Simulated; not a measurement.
# Gaps and decay in InP/GaAs stacks, part 3 of 4

Wanted: band edges and complex bands along the stacking of InP/GaAs. The crystals are InP zinc blende(001) and GaAs zinc blende(001), on a common net of side 4.14 Å (-1.8 % and +1.8 % against typed lattice constants near PBE's). Layer spacings come from each crystal relaxed along the normal on that net, and the joins take bond lengths estimated from both crystals. The stacks are then relaxed. The first steps treat the bulk crystals alone. r2SCAN has lattice constants of its own, so the true strain differs.

r2SCAN DFT, plane waves, PAW files (the session's first sound run).

So far, gap on path (eV): step 3 (band edges, strain -0.0176, crystal InP zinc blende(001)) 1.05; step 5 (band edges, strain 0.0182, crystal GaAs zinc blende(001)) 0.435.

## 7. Band edges of the superlattice, atomic layers of each crystal 4×4, k-mesh 6×6×2

The band edges of this cell are searched, off the mesh as well. The next step's energy window follows from its gap.

Contents of input.yaml:

```yaml
crystal:
  lattice:
    - [4.14, 0.0, 0.0]
    - [0.0, 4.14, 0.0]
    - [0.0, 0.0, 11.4201487662]
  atoms:
    - { symbol: In, position: [0.0, 0.0, -0.0049834187] }
    - { symbol: P, position: [0.5, 0.0, 0.1250695926] }
    - { symbol: In, position: [0.5, 0.5, 0.2551876623] }
    - { symbol: P, position: [0.0, 0.5, 0.3862005358] }
    - { symbol: Ga, position: [0.0, 0.0, 0.4966793872] }
    - { symbol: As, position: [0.5, 0.0, 0.6163925711] }
    - { symbol: Ga, position: [0.5, 0.5, 0.7362797897] }
    - { symbol: As, position: [0.0, 0.5, 0.8551679428] }
kpoints:
  mp_grid: { grid: [6, 6, 2] }
  band_path: { path: [VBM, CBM], npoints: 24 }
scf:
  occupations: { method: fixed }
  max_iter: 120
hamiltonian:
  xc: r2scan
output:
  eigenvalues: true
  write_potential: true
  write_density: true
  volumetric_format: npy
  elf: true
```

Run with:

```sh
dft run input.yaml --threads 4 --pin off --max-ram 10240MiB --backend cpu --events-out ev --progress --plain --runs-dir out
```

Numbers of over 12 decimals in the logs are rounded to 6 here.

The log of the run:

```text
[...]
Crystal: 8 atoms, lattice volume = 195.737 Å³
Basis set: ecut = 500 eV, 5001 PW (Γ), exchange–correlation on 128×128×360 points (64 copies of the dense FFT grid, shifted against one another)
Bands: 56, of which v1, the nominal top of the filled ones, is band 46 counted from 1 (45 counted from 0)
Symmetry: 4 space group operations
[...]
k-points: 32 of 72
[...]
SCF iter   1: F=—  HF=-30054.845656 eV  |F-HF|=—  |Δ(HF+E_count)|=         —  Δρ=7.42e-3  dr2=6.83e-2  dr2_τ=2.91e-2  ethr=1.77e-3  ⟨swp⟩=5.2  Hψ=6220  notcnv=0  defer=224
[...]
SCF iter   8: F=-30054.872071 eV  HF=-30054.872071 eV  |F-HF|=2.31e-8  |Δ(HF+E_count)|=   5.42e-8  Δρ=3.19e-6  dr2=4.36e-8  dr2_τ=1.31e-9  ethr=1.09e-10  ⟨swp⟩=11.8  Hψ=8487  notcnv=0
SCF 1 converged in 8 iterations: F = -30054.872071 eV  dr2 = 4.36e-8
[...]
SCF converged after 8 iterations
Free energy (F): -30054.872071 eV
[...]
Internal energy: -30054.872071 eV  (E = F + TS)
E sigma→0 (E₀):  -30054.872071 eV
Fermi energy:    7.098408 eV
[...]
--- Band table (eV; the first three rows and the last of 32) ---
  k-point 0: bands = [... 42 lower, 5.4744, 7.0091, 7.0824, 7.0984, 7.8683, 8.7251, 8.8592, 9.5445, ... 6 higher]
  k-point 1: bands = [... 42 lower, 6.1312, 6.2730, 6.5536, 6.7600, 8.6076, 8.7577, 9.4582, 9.5231, ... 6 higher]
  k-point 2: bands = [... 42 lower, 5.5512, 5.6563, 6.5495, 6.8837, 9.0254, 9.1141, 9.7634, 9.9924, ... 6 higher]
  k-point 31: bands = [... 42 lower, 4.2742, 4.3139, 4.3171, 4.3320, 9.8208, 9.9544, 10.1980, 10.2313, ... 6 higher]
```

Elapsed: 83 s, on 4 threads of Arm Neoverse V1, shared host; peak memory 1.3 GiB.

Numbers from this step:

```yaml
gap_on_the_k_mesh: 0.7699 eV
gap_on_path: 0.7699 eV, by band count; negative where bands overlap
```

Levels at VBM (eV): -6.26, -3.70, -3.68, -2.83, -2.72, -1.73, -1.70, -1.65, -1.62, -0.09, -0.02, 0.00, 0.77, 1.63, 1.76, 2.45, 2.56, 3.44, 3.49, 4.20, 4.23, 4.26.

Electrostatic potential energy in the ca plane at fractional y = 0.000, with atoms of In and P and Ga and As within 0.2 Å of it. With pseudopotentials it is smooth inside the atoms' cores, unlike the true potential.

Ten even steps from '_' (-36 eV) to '@' (11 eV), each cell a mean:
```
__..==%%@@@@@@@@@@@@@@@@@@##========**%%@@@@@@@@@@@@@@@@%%**..__
::==##%%@@@@@@@@@@@@@@@@@@%%**====++##%%@@@@@@@@@@@@@@@@@@##==::
**##%%%%##%%@@@@@@@@@@@@@@@@%%####%%%%####%%@@@@@@@@@@@@@@@@%%##
%%%%**--::==##@@@@@@@@@@@@@@@@@@@@##********%%@@@@@@@@@@@@@@@@@@
@@##--______++%%@@@@@@@@@@@@@@@@@@**##@@@@****@@@@@@@@@@@@@@@@@@
@@##::______++%%@@@@@@@@@@@@@@@@%%**##@@@@##**%%@@@@@@@@@@@@@@@@
@@%%==..__..**@@@@@@@@@@@@@@@@@@@@##**%%%%**##@@@@@@@@@@@@@@@@@@
%%%%##**++##%%@@@@@@@@@@@@@@@@%%%%%%##****##%%@@@@@@@@@@@@@@%%%%
==**##%%%%@@@@@@@@@@@@@@@@%%##****##%%%%%%@@@@@@@@@@@@@@@@%%**==
__::++%%@@@@@@@@@@@@@@@@@@##++======##%%@@@@@@@@@@@@@@@@%%**::__
____==%%@@@@@@@@@@@@@@@@@@**========++%%@@@@@@@@@@@@@@@@%%++..__
```
Columns run along c (11.4 Å; values clipped at the 3rd and 97th percentile), rows up along a (4.1 Å). Atoms in or near the plane, at fractional coordinates: In at (0.00, 0.00), P at (0.13, 0.50), Ga at (0.50, 0.00), As at (0.62, 0.50).

ELF in the ca plane at fractional y = 0.000, with atoms of In and P and Ga and As within 0.2 Å of it. It is the smooth field of the valence electrons, not physical close to the nuclei.

Ten even steps from '_' (0.00) to '@' (0.87), each cell a mean:
```
__..::::::..__________..::::..____..::----..__________..::::..__
..::--++**++--..________..::::::::--++##**==::________..::::::::
::==##@@@@##**==..________..::--==**%%%%##**++::________..::::::
++%%@@@@####%%**--..________::==##%%%%********++::________....::
##@@%%--__==%%%%++..________..==####++::::++##**--..________..--
##@@##..__::%%%%++::________..==####==::::==####==..________..--
**@@@@**--**%%##==..________..==##%%**====**##**--__________..--
--**@@@@@@%%##++::________..::--**%%%%####****==..______....::::
::::==##%%**==::________..::::::--==##%%##++--..________..::::::
__..::--==--..__________::::::..__::--++==::..________..::::::..
____::::..____________..::::..__....::--::____________..::::..__
```
Columns run along c (11.4 Å), rows up along a (4.1 Å). Atoms in or near the plane, at fractional coordinates: In at (0.00, 0.00), P at (0.13, 0.50), Ga at (0.50, 0.00), As at (0.62, 0.50).

Valence density in the ca plane at fractional y = 0.000, with atoms of In and P and Ga and As within 0.2 Å of it. It is the smooth field of the valence electrons, not physical close to the nuclei.

Ten steps, logarithmic in the rise over the least value, from '0' (0 e/Å³) to '9' (34 e/Å³), each cell a mean:
```
65210000000001378520000000000246
43110000000000133211000000000124
11111100000000011111110000000011
11222210000000001134421000000000
01211121000000001258852100000000
01210121000000001268952100000000
01221211000000001246631000000000
11222110000000001122211000000001
32111000000000122111100000000012
54210000000001256311000000000135
75310000000001499620000000000257
```
Columns run along c (11.4 Å), rows up along a (4.1 Å). Atoms in or near the plane, at fractional coordinates: In at (0.00, 0.00), P at (0.13, 0.50), Ga at (0.50, 0.00), As at (0.62, 0.50).

The searched edges give 0.770 eV, as on the mesh.

## 8. Minibands and complex bands along the stacking, atomic layers of each crystal 4×4, k-mesh 6×6×2

This step: r2SCAN DFT, plane waves, PAW files; complex bands by layer matching along the plane's normal.

The whole cell is now the period, so open channels are minibands and Im kz is the decay through the stack.

Changes to input.yaml since step 7:

```diff
@@ -16,3 +16,2 @@
   mp_grid: { grid: [6, 6, 2] }
-  band_path: { path: [VBM, CBM], npoints: 24 }
 scf:
@@ -24,5 +23,6 @@
   eigenvalues: true
-  write_potential: true
-  write_density: true
-  volumetric_format: npy
-  elf: true
+  transmission:
+    leads: [[0, 0]]
+    kpoints: [[0.0, 0.0], [0.5, 0.0]]
+    e_range: [-1.5, 2.27]
+    de: 0.05
```

The log of the run:

```text
[...]
Crystal: 8 atoms, lattice volume = 195.737 Å³
Basis set: ecut = 500 eV, 5001 PW (Γ), exchange–correlation on 128×128×360 points (64 copies of the dense FFT grid, shifted against one another)
Bands: 56, of which v1, the nominal top of the filled ones, is band 46 counted from 1 (45 counted from 0)
Symmetry: 4 space group operations
[...]
k-points: 32 of 72
[...]
SCF iter   1: F=—  HF=-30054.845656 eV  |F-HF|=—  |Δ(HF+E_count)|=         —  Δρ=7.42e-3  dr2=6.83e-2  dr2_τ=2.91e-2  ethr=1.77e-3  ⟨swp⟩=5.2  Hψ=6220  notcnv=0  defer=224
[...]
SCF iter   8: F=-30054.872071 eV  HF=-30054.872071 eV  |F-HF|=2.31e-8  |Δ(HF+E_count)|=   5.42e-8  Δρ=3.19e-6  dr2=4.36e-8  dr2_τ=1.31e-9  ethr=1.09e-10  ⟨swp⟩=11.8  Hψ=8487  notcnv=0
SCF 1 converged in 8 iterations: F = -30054.872071 eV  dr2 = 4.36e-8
[...]
transmission: 16 of 32 steps passed
transmission: 32 of 32 steps passed
SCF converged after 8 iterations
Free energy (F): -30054.872071 eV
[...]
Internal energy: -30054.872071 eV  (E = F + TS)
E sigma→0 (E₀):  -30054.872071 eV
Fermi energy:    7.098408 eV
[...]
--- Band table (eV; the first three rows and the last of 32) ---
  k-point 0: bands = [... 42 lower, 5.4744, 7.0091, 7.0824, 7.0984, 7.8683, 8.7251, 8.8592, 9.5445, ... 6 higher]
  k-point 1: bands = [... 42 lower, 6.1312, 6.2730, 6.5536, 6.7600, 8.6076, 8.7577, 9.4582, 9.5231, ... 6 higher]
  k-point 2: bands = [... 42 lower, 5.5512, 5.6563, 6.5495, 6.8837, 9.0254, 9.1141, 9.7634, 9.9924, ... 6 higher]
  k-point 31: bands = [... 42 lower, 4.2742, 4.3139, 4.3171, 4.3320, 9.8208, 9.9544, 10.1980, 10.2313, ... 6 higher]
--- Transmission ---
  basis      : 177 plane waves across, 16 finite elements along
  points     : 2, as listed
  energies   : 76 from -1.500000 to 2.250000 eV about the Fermi level, 0.050000 eV apart; the leads are filled to 0.384968 eV, and channels, transmission and decay are at 0.400000 eV
  crystal 0  : In2P2Ga2As2, at the sites [0, 0], period 11.4201 Å: whole cells are its period
    offset         : up to 0.0000 Å between an atom of the period and one for which it stands
    channels       : 0.000000e0 a spin
    conductance    : none, the energies end too early or step too widely for 300 K: set another output.transmission.e_range or a lower de, or, where they end at an eighth of basis.ecutwfc, a higher one
    slowest decay  : 0.0530 /Å at (0.0000, 0.0000)
```

The job ended after 36 s (4 threads; peak memory 1.4 GiB).

This step gave:

- decay constant at the filling level, zone centre: 0.053 Å⁻¹
- decay constant at the filling level, slowest listed point: 0.053 Å⁻¹

Lower lead, k parallel (0, 0); values up to 1.5 1/Å, a degenerate pair printed once or twice; energies at which all values exceed this have no row. Table of Im kz of the slowest decaying states by energy, zero at the highest filled level on the SCF mesh:

```tsv
energy (eV)	decay 1 (Å⁻¹)	decay 2 (Å⁻¹)	decay 3 (Å⁻¹)	decay 4 (Å⁻¹)
-1.5000	0.866	1.48	1.48	-
-1.2500	0.831	1.46	1.46	-
-1.0000	0.795	1.44	1.44	-
-0.7500	0.0353	0.0837	0.757	1.43
-0.5000	0.08	0.718	1.41	1.41
-0.2500	0.676	1.39	1.39	-
0.0000	0.00328	0.0149	0.0967	0.632
0.2500	0.0500	0.162	0.179	0.585
0.5000	0.0506	0.215	0.225	0.533
0.7500	0.0169	0.249	0.256	0.475
1.0000	0.272	0.277	0.408	1.30
1.2500	0.288	0.292	0.322	1.28
1.5000	0.171	0.298	0.301	1.27
1.7500	0.0446	0.0995	0.303	0.306
2.0000	0.147	0.304	0.307	1.23
2.2500	0.106	0.300	0.303	1.21
```

Lower lead, k parallel (0, 0). The Re kz of states that move upwards by energy, zero at the highest filled level on the SCF mesh:

```tsv
energy (eV)	channel 1 (Å⁻¹)	channel 2 (Å⁻¹)	channel 3 (Å⁻¹)
-1.50	-0.246	0.0524	0.0544
-1.40	-0.232	0.0816	0.0869
-1.30	-0.217	0.110	0.119
-1.20	-0.203	0.139	0.152
-1.10	-0.190	0.167	0.188
-1.00	-0.176	0.197	0.235
-0.90	-0.162	0.230	-
-0.80	-0.148	-	-
-0.70	-0.133	-	-
-0.60	-0.119	-	-
-0.50	-0.239	-0.104	-
-0.40	-0.198	-0.0892	-
-0.30	-0.225	-0.159	-0.0734
-0.20	-0.169	-0.112	-0.0563
-0.10	-0.114	-0.0361	-0.0340
0.00	-	-	-
0.10	-	-	-
0.20	-	-	-
0.30	-	-	-
0.45	-	-	-
0.55	-	-	-
0.65	-	-	-
0.75	-	-	-
0.85	0.0365	-	-
0.95	0.0583	-	-
1.05	0.0773	-	-
1.15	0.0958	-	-
1.25	0.115	-	-
1.35	0.137	-	-
1.45	0.172	-	-
1.55	-	-	-
1.65	0.191	-	-
1.75	-	-	-
1.85	0.139	-	-
1.95	0.175	-	-
2.05	0.199	-	-
2.15	0.220	-	-
2.25	0.241	-	-
```

Lower lead, k parallel (0.5, 0); values up to 1.5 1/Å, a degenerate pair printed once or twice; energies at which all values exceed this have no row. Im kz of the slowest decaying states against energy, zero at the highest filled level on the SCF mesh:

```tsv
energy (eV)	decay 1 (Å⁻¹)	decay 2 (Å⁻¹)	decay 3 (Å⁻¹)	decay 4 (Å⁻¹)
-1.400	0.264	0.621	1.09	1.09
-1.200	0.309	0.609	1.06	1.07
-1.000	0.0271	0.428	0.573	1.04
-0.800	0.0936	0.0970	0.490	0.527
-0.600	0.126	0.128	0.447	0.576
-0.400	0.147	0.148	0.555	0.606
-0.200	0.160	0.160	0.596	0.626
0.000	0.167	0.167	0.618	0.638
0.200	0.170	0.170	0.632	0.646
0.400	0.167	0.169	0.639	0.649
0.600	0.159	0.162	0.642	0.650
0.800	0.144	0.150	0.641	0.648
1.000	0.120	0.131	0.638	0.644
1.200	0.0761	0.0998	0.633	0.638
1.400	0.0270	0.626	0.630	0.718
1.600	0.618	0.621	0.687	0.694
1.800	0.607	0.610	0.655	0.664
2.000	0.0704	0.595	0.597	0.622
2.200	0.0416	0.0984	0.581	0.583
```

At the listed wavevectors the last open channel is at -0.05 eV and the next at +0.80 eV on the grid. At +0.40 eV, the grid energy nearest the filling level (the middle of the gap on the SCF mesh), the slowest state at the listed wavevectors decays with κ = 0.053 Å⁻¹, its amplitude falling by e over 19 Å.

## 9. Relaxation, stack InP 2 / GaAs 2, atomic layers of each crystal 2×2

This step: r2SCAN DFT, plane waves, PAW files.

System of this step: InP (2) / GaAs (2). The cell holds 4 atoms: 1 In, 1 P, 1 Ga and 1 As. Cell: a = 4.140 Å, b = 4.140 Å, c = 5.691 Å, α = 90.0°, β = 90.0°, γ = 90.0°. Regions: 0: InP, 2 atoms (1 In and 1 P); 1: GaAs, 2 atoms (1 Ga and 1 As). The structure's axis is c.

The stack is relaxed at a fixed cell, since the spacings at the joins were only estimated. The total length stays as laid.

Contents of input.yaml:

```yaml
crystal:
  lattice:
    - [4.14, 0.0, 0.0]
    - [0.0, 4.14, 0.0]
    - [0.0, 0.0, 5.6913276692]
  atoms:
    - { symbol: In, position: [0.0, 0.0, 0.0] }
    - { symbol: P, position: [0.5, 0.0, 0.261828496] }
    - { symbol: Ga, position: [0.5, 0.5, 0.4601075105] }
    - { symbol: As, position: [0.0, 0.5, 0.7015729233] }
kpoints:
  mp_grid: { grid: [6, 6, 4] }
scf:
  occupations: { method: fixed }
  max_iter: 120
hamiltonian:
  xc: r2scan
output:
  eigenvalues: false
  forces: true
relax:
  f_tol: 0.02
  max_steps: 40
```

The log of the run:

```text
[...]
Crystal: 4 atoms, lattice volume = 97.547 Å³
Basis set: ecut = 500 eV, 2477 PW (Γ), exchange–correlation on 128×128×180 points (64 copies of the dense FFT grid, shifted against one another)
Bands: 28, of which v1, the nominal top of the filled ones, is band 23 counted from 1 (22 counted from 0)
Symmetry: 4 space group operations
[...]
k-points: 48 of 144 (time reversal used)
[...]
SCF iter   1: F=—  HF=-15027.314025 eV  |F-HF|=—  |Δ(HF+E_count)|=         —  Δρ=7.69e-3  dr2=4.03e-2  dr2_τ=1.43e-2  ethr=1.77e-3  ⟨swp⟩=5.3  Hψ=5182  notcnv=0  defer=137
[...]
SCF iter   6: F=-15027.325781 eV  HF=-15027.325780 eV  |F-HF|=7.26e-7  |Δ(HF+E_count)|=   3.96e-6  Δρ=4.49e-5  dr2=2.61e-6  dr2_τ=3.89e-8  ethr=2.17e-8  ⟨swp⟩=5.0  Hψ=4981  notcnv=0
SCF 1 converged in 6 iterations: F = -15027.325781 eV  dr2 = 2.61e-6
[...]
relax step   1: F+E_penalty+E_count = -15027.32578064 eV  Δ(F+E_penalty+E_count) = +0.000e0 eV  max|allowed force component| = 9.751e-1 eV/Å  Δτ_max = 0.0000 Å  (6 SCF iters, dr2 threshold 1.00e-5 eV, accepted)
[...]
SCF iter   6: F=-15027.367205 eV  HF=-15027.367206 eV  |F-HF|=3.14e-7  |Δ(HF+E_count)|=   1.15e-5  Δρ=6.45e-5  dr2=4.19e-6  dr2_τ=1.76e-7  ethr=7.65e-8  ⟨swp⟩=4.6  Hψ=4693  notcnv=0
SCF 2 converged in 6 iterations: F = -15027.367205 eV  dr2 = 4.19e-6
relax step   2: F+E_penalty+E_count = -15027.36720549 eV  Δ(F+E_penalty+E_count) = -4.142e-2 eV  max|allowed force component| = 1.025e0 eV/Å  Δτ_max = 0.1280 Å  (6 SCF iters, dr2 threshold 5.94e-5 eV, accepted)
SCF iter   1: F=—  HF=-15027.337041 eV  |F-HF|=—  |Δ(HF+E_count)|=         —  Δρ=4.29e-3  dr2=1.11e-2  dr2_τ=8.73e-2  ethr=1.96e-4  ⟨swp⟩=5.4  Hψ=3696  notcnv=0  defer=93
[...]
SCF iter   5: F=-15027.418896 eV  HF=-15027.418893 eV  |F-HF|=2.97e-6  |Δ(HF+E_count)|=   1.75e-5  Δρ=8.03e-5  dr2=6.04e-6  dr2_τ=1.14e-7  ethr=9.32e-8  ⟨swp⟩=5.0  Hψ=4962  notcnv=0
SCF 3 converged in 5 iterations: F = -15027.418896 eV  dr2 = 6.04e-6
relax step   3: F+E_penalty+E_count = -15027.41889642 eV  Δ(F+E_penalty+E_count) = -5.169e-2 eV  max|allowed force component| = 1.634e-1 eV/Å  Δτ_max = 0.0583 Å  (5 SCF iters, dr2 threshold 6.57e-5 eV, accepted)
[...]
relax step   4: F+E_penalty+E_count = -15027.42058136 eV  Δ(F+E_penalty+E_count) = -1.685e-3 eV  max|allowed force component| = 6.886e-2 eV/Å  Δτ_max = 0.0151 Å  (4 SCF iters, dr2 threshold 1.67e-6 eV, accepted)
SCF iter   1: F=—  HF=-15027.420556 eV  |F-HF|=—  |Δ(HF+E_count)|=         —  Δρ=4.11e-4  dr2=7.95e-5  dr2_τ=2.49e-4  ethr=1.90e-6  ⟨swp⟩=3.6  Hψ=3147  notcnv=0  defer=96
[...]
SCF iter   5: F=-15027.420905 eV  HF=-15027.420905 eV  |F-HF|=6.88e-9  |Δ(HF+E_count)|=   8.67e-8  Δρ=6.62e-6  dr2=5.63e-8  dr2_τ=1.18e-9  ethr=2.17e-10  ⟨swp⟩=5.0  Hψ=5085  notcnv=0
SCF 5 converged in 5 iterations: F = -15027.420905 eV  dr2 = 5.63e-8
relax step   5: F+E_penalty+E_count = -15027.42090544 eV  Δ(F+E_penalty+E_count) = -3.241e-4 eV  max|allowed force component| = 9.126e-3 eV/Å  Δτ_max = 0.0053 Å  (5 SCF iters, accepted)
[...]
SCF iter   2: F=-15027.420905 eV  HF=-15027.420905 eV  |F-HF|=6.30e-9  |Δ(HF+E_count)|=   2.79e-9  Δρ=3.78e-6  dr2=2.09e-8  dr2_τ=2.19e-10  ethr=1.22e-10  ⟨swp⟩=4.0  Hψ=4485  notcnv=0
SCF 6 converged in 2 iterations: F = -15027.420905 eV  dr2 = 2.09e-8
SCF converged after 2 iterations
Free energy (F): -15027.420905 eV
[...]
Internal energy: -15027.420905 eV  (E = F + TS)
E sigma→0 (E₀):  -15027.420905 eV
Fermi energy:    7.137107 eV
[...]
--- Forces (eV/Å), atoms counted from 1 ---
  atom   1  In     0.00000000     0.00000000    -0.00803895
  atom   2  P      0.00000000     0.00000000     0.00912962
  atom   3  Ga     0.00000000     0.00000000     0.00238548
  atom   4  As     0.00000000     0.00000000    -0.00346028
  max |Σ_I F_I| component: 1.59e-5 eV/Å
--- Relaxed structure (5 steps of the walk, 5 accepted, 0 SCFs on fresh bases) ---
  F+E_penalty+E_count = -15027.42090544 eV   max|allowed force component| = 9.126e-3 eV/Å
  atoms:
    - { symbol: In, position: [0.0, 0.0, -0.010665] }
    - { symbol: P, position: [0.5, 0.0, 0.251206] }
    - { symbol: Ga, position: [0.5, 0.5, 0.472901] }
    - { symbol: As, position: [0.0, 0.5, 0.710067] }
[...]
```

The job ended after 29 s (4 threads; peak memory 0.63 GiB; 1.9 min of CPU time).

The steps of the relaxation:

```tsv
step	energy less that of the first step (eV)	largest force component (eV/Å)
1	0.0000	0.9751
2	-0.0414	1.0254
3	-0.0931	0.1634
4	-0.0948	0.0689
5	-0.0951	0.0091
```

Forces are held to the 4 operations that the run works with; a distortion that breaks them can't arise in this run.

The atoms that moved most (Å):

```tsv
atom	dx	dy	dz	length
Ga3	0.000	0.000	0.073	0.073
In1	0.000	0.000	-0.061	0.061
P2	0.000	0.000	-0.060	0.060
As4	0.000	0.000	0.048	0.048
```

This step gave:

```yaml
free_energy: -15027.4209 eV
fermi_energy: 7.137 eV
```

The largest force component on a free atom ends at 0.0091 eV/Å.

(Continued in part 4 of 4.)

[Logs are printed without paths, hosts, clocks, repeated set-up lines and the standing remarks that a program may print on its own settings, such as how far it seeks lower states.]

[Hosts, paths, dates, database ids (printed as entryN), source tags and the programs' standing remarks are cut or masked in the printed files.]
